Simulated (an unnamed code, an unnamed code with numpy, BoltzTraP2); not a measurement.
# Strain and the band edges of NaMgBr3 (invented, perovskite type), part 2 of 2

Aim: how do the band edges of NaMgBr3 (invented, perovskite type) move and split under small strains? The cell was relaxed beforehand at this level; its volume lies 2.6 % under that of the starting entry.

unnamed code; DFT PBE, scalar-relativistic, plane waves, PAW.

So far. Step 6 (Strained cell: along z, +0.5 %): At this level the gap is 2.72 eV on the k-mesh of the self-consistent run, which can miss the band edges. Step 7 (Strained cell: along z, -0.5 %): The run ends at a pressure of 0.14 GPa.

**8. Strained cell: shear along [111], +0.5 %**

A shear along [111] gives the trigonal potential and C44.

The cell differs from the one that the last finished run ended in (c 5.287 → 5.313 Å, α 90.0 → 89.4°, β 90.0 → 89.4°, γ 90.0 → 89.4°).

Contents of input.yaml:

```yaml
crystal:
  lattice:
    - [5.313102694, 0.0265655135, 0.0265655135]
    - [0.0265655135, 5.313102694, 0.0265655135]
    - [0.0265655135, 0.0265655135, 5.313102694]
  atoms:
    - { symbol: Na, position: [0.0, 0.0, 0.0] }
    - { symbol: Mg, position: [0.5, 0.5, 0.5] }
    - { symbol: Br, position: [0.5, 0.5, 0.0] }
    - { symbol: Br, position: [0.5, 0.0, 0.5] }
    - { symbol: Br, position: [0.0, 0.5, 0.5] }
kpoints:
  mp_grid: { grid: [4, 4, 4] }
hamiltonian:
  xc: pbe
scf:
  occupations: { method: gaussian, width: 0.01 }
  n_extra_bands: 9
output:
  forces: true
  stress: true
  eigenvalues: true
  eigenstates: { kpoints: [[0.0, 0.0, 0.0], [0.5, 0.5, 0.5]] }
  write_potential: true
  volumetric_format: npy
```

On the command line:

```console
$ dft run input.yaml --threads 4 --pin off --max-ram 9216MiB --backend cpu --events-out ev --progress --plain --runs-dir out
```

Numbers of over 12 decimals in the logs are rounded to 6 here.

The log of the run:

```text
[...]
Crystal: 5 atoms, lattice volume = 149.973 Å³
Basis set: ecut = 420 eV, 2945 PW (Γ), exchange–correlation on 72×72×72 points (8 copies of the dense FFT grid, shifted against one another)
Bands: 29, of which v1, the nominal top of the filled ones, is band 20 counted from 1 (19 counted from 0)
Symmetry: 12 space group operations
[...]
k-points: 13 of 64
[...]
k-point 0: bands = [... 16 lower, 1.1826, 1.3774, 1.4419, 1.4419, 4.6929, 5.1510, 8.9382, 8.9382, ... 5 higher]
  k-point 1: bands = [... 16 lower, 0.9624, 1.0446, 1.3023, 1.3776, 5.6233, 5.8476, 8.6384, 9.1973, ... 5 higher]
  k-point 2: bands = [... 16 lower, 0.6901, 0.9345, 1.2832, 1.3659, 6.9318, 6.9760, 7.5070, 9.4715, ... 5 higher]
  k-point 12: bands = [... 16 lower, 0.8384, 1.9371, 1.9463, 1.9463, 5.8280, 7.7710, 7.7710, 7.8512, ... 5 higher]
[key lines of the parts left out:]
SCF converged after 6 iterations
Free energy (F): -11766.624824 eV
Fermi energy:    3.319623 eV
P = ⅓ Tr σ = 0.0089 GPa (0.089 kbar)
```

It took 1.2 s on 4 threads of Arm Neoverse V2, shared host; peak memory 0.41 GiB.

From the run's Fermi level; bands 1 to 20 are filled. Levels at the listed points:

```tsv
k1	k2	k3	band 18 (eV)	band 19 (eV)	band 20 (eV)	band 21 (eV)	band 22 (eV)	band 23 (eV)
0	0	0	-1.942	-1.878	-1.878	1.373	1.831	5.619
0.5	0.5	0.5	-1.383	-1.373	-1.373	2.508	4.451	4.451
```

The run ends at a pressure of 0.01 GPa.

**9. Strained cell: shear along [111], -0.5 %**

The same strain reversed: the difference of the two runs gives the linear term.

The cell differs from the one that the last finished run ended in (α 89.4 → 90.6°, β 89.4 → 90.6°, γ 89.4 → 90.6°).

input.yaml: that of step 8 with these lines changed.

```diff
@@ -2,5 +2,5 @@
   lattice:
-    - [5.313102694, 0.0265655135, 0.0265655135]
-    - [0.0265655135, 5.313102694, 0.0265655135]
-    - [0.0265655135, 0.0265655135, 5.313102694]
+    - [5.313102694, -0.0265655135, -0.0265655135]
+    - [-0.0265655135, 5.313102694, -0.0265655135]
+    - [-0.0265655135, -0.0265655135, 5.313102694]
   atoms:
```

The log of the run:

```text
[...]
Crystal: 5 atoms, lattice volume = 149.973 Å³
Basis set: ecut = 420 eV, 2933 PW (Γ), exchange–correlation on 72×72×72 points (8 copies of the dense FFT grid, shifted against one another)
Bands: 29, of which v1, the nominal top of the filled ones, is band 20 counted from 1 (19 counted from 0)
Symmetry: 12 space group operations
[...]
k-points: 13 of 64
[...]
k-point 0: bands = [... 16 lower, 1.1587, 1.4040, 1.4040, 1.4561, 4.6929, 5.1510, 8.9408, 8.9408, ... 5 higher]
  k-point 1: bands = [... 16 lower, 0.9594, 1.0441, 1.3034, 1.3769, 5.6233, 5.8476, 8.6385, 9.1970, ... 5 higher]
  k-point 2: bands = [... 16 lower, 0.6901, 0.9345, 1.2835, 1.3656, 6.9318, 6.9760, 7.5070, 9.4738, ... 5 higher]
  k-point 12: bands = [... 16 lower, 0.8384, 1.9407, 1.9407, 1.9482, 5.8280, 7.7446, 7.8243, 7.8243, ... 5 higher]
[key lines of the parts left out:]
SCF converged after 6 iterations
Free energy (F): -11766.624825 eV
Fermi energy:    3.320567 eV
P = ⅓ Tr σ = 0.0089 GPa (0.089 kbar)
```

Elapsed: 1.2 s, on 4 threads; peak memory 0.41 GiB; 4.2 s of CPU time.

From the run's Fermi level; bands 1 to 20 are filled. Levels at the listed points:

```tsv
k1	k2	k3	band 18 (eV)	band 19 (eV)	band 20 (eV)	band 21 (eV)	band 22 (eV)	band 23 (eV)
0	0	0	-1.917	-1.917	-1.864	1.372	1.83	5.62
0.5	0.5	0.5	-1.38	-1.38	-1.372	2.507	4.424	4.504
```

The run ends at a pressure of 0.01 GPa.

**10. Deformation potentials**

Levels of different cells share no zero. Differences between bands need none; single edges are taken against the potential at the nuclei and a deep semicore band.

This step: DFT PBE, scalar-relativistic, plane waves, PAW (unnamed code with numpy post-processing).

Numbers from this step:

* bulk modulus: 25.8 GPa
* conduction volume potential: -1.512 eV, from the deepest semicore band
* valence volume potential: 2.39 eV, from the deepest semicore band
* C11: 46.1 GPa
* C12: 15.5 GPa
* C44: 11.5 GPa
* effective acoustic potentials: 1.51 eV, electrons, as the scattering model takes them: the volume part, with a shear part where a uniaxial potential or b and d were obtained; below cubic symmetry the r.m.s. over the strain directions that were run, each counted once
* volume deformation potential of the gap: -3.902 eV, dE_gap/dlnV
* pressure coefficient of the gap: 151.5 meV/GPa

Central differences at +-0.005; hydro per unit volume strain; trig: xy = yz = xz; mean over a degenerate set; potential at the nuclei: smooth potential under a Gaussian of 0.2 Å, mean over atoms; neither reference gives absolute potentials. Deformation, by row:

```tsv
strain	band	point	kx (Å⁻¹)	ky (Å⁻¹)	kz (Å⁻¹)	dE/d(strain), from the electrostatic potential at the nuclei (eV)	the same from the deepest semicore band (eV)	lowest branch less the mean (eV)	highest branch less the mean (eV)
hydro	conduction	Γ	0	0	0	-4.127	-1.512	-	-
hydro	valence	R	-0.591	-0.591	-0.591	-0.225	2.39	0	0
zz	conduction	Γ	0	0	0	-4.135	-1.52	-	-
zz	valence	R	-0.591	-0.591	-0.591	-0.229	2.386	-0.829	1.658
trig	conduction	Γ	0	0	0	-0.001	-0.002	-	-
trig	valence	R	-0.591	-0.591	-0.591	-0.001	-0.002	-1.114	0.557
```

One per cent more volume, by uniform scaling, moves the gap of 2.75 eV by -39 meV.

**11. Outcome**

```json
{
  "bulk modulus": "25.8 GPa",
  "conduction volume potential": "-1.512 eV, from the deepest semicore band",
  "valence volume potential": "2.39 eV, from the deepest semicore band",
  "C11": "46.1 GPa",
  "C12": "15.5 GPa",
  "C44": "11.5 GPa",
  "effective acoustic potentials": "1.51 eV, electrons, as the scattering model takes them: the volume part, with a shear part where a uniaxial potential or b and d were obtained; below cubic symmetry the r.m.s. over the strain directions that were run, each counted once",
  "volume deformation potential of the gap": "-3.902 eV, dE_gap/dlnV",
  "pressure coefficient of the gap": "151.5 meV/GPa"
}
```

**Reading.** The gap changes by -3.90 eV per unit of uniform volume strain, and by 152 meV per GPa of hydrostatic pressure. Uniform shrinking of the cell opens the gap. Differences between bands need no reference. Shifts of a single edge depend on the reference, and neither one used here is absolute. Spin–orbit coupling is left out, which can shift and split bands of the heavier elements. The structure was built on a prototype and is not known to exist; its stability against other structures was not tested. A zone-centre mode is imaginary: this structure is unstable and would distort.

[Launcher and loader lines and one remark on files are left out of these logs.]

[Logs are printed without paths, hosts, clocks, repeated set-up lines and the standing remarks that a program may print on its own settings, such as how far it seeks lower states.]

[Hosts, paths, dates, database ids (printed as entryN), source tags and the programs' standing remarks are cut or masked in the printed files.]
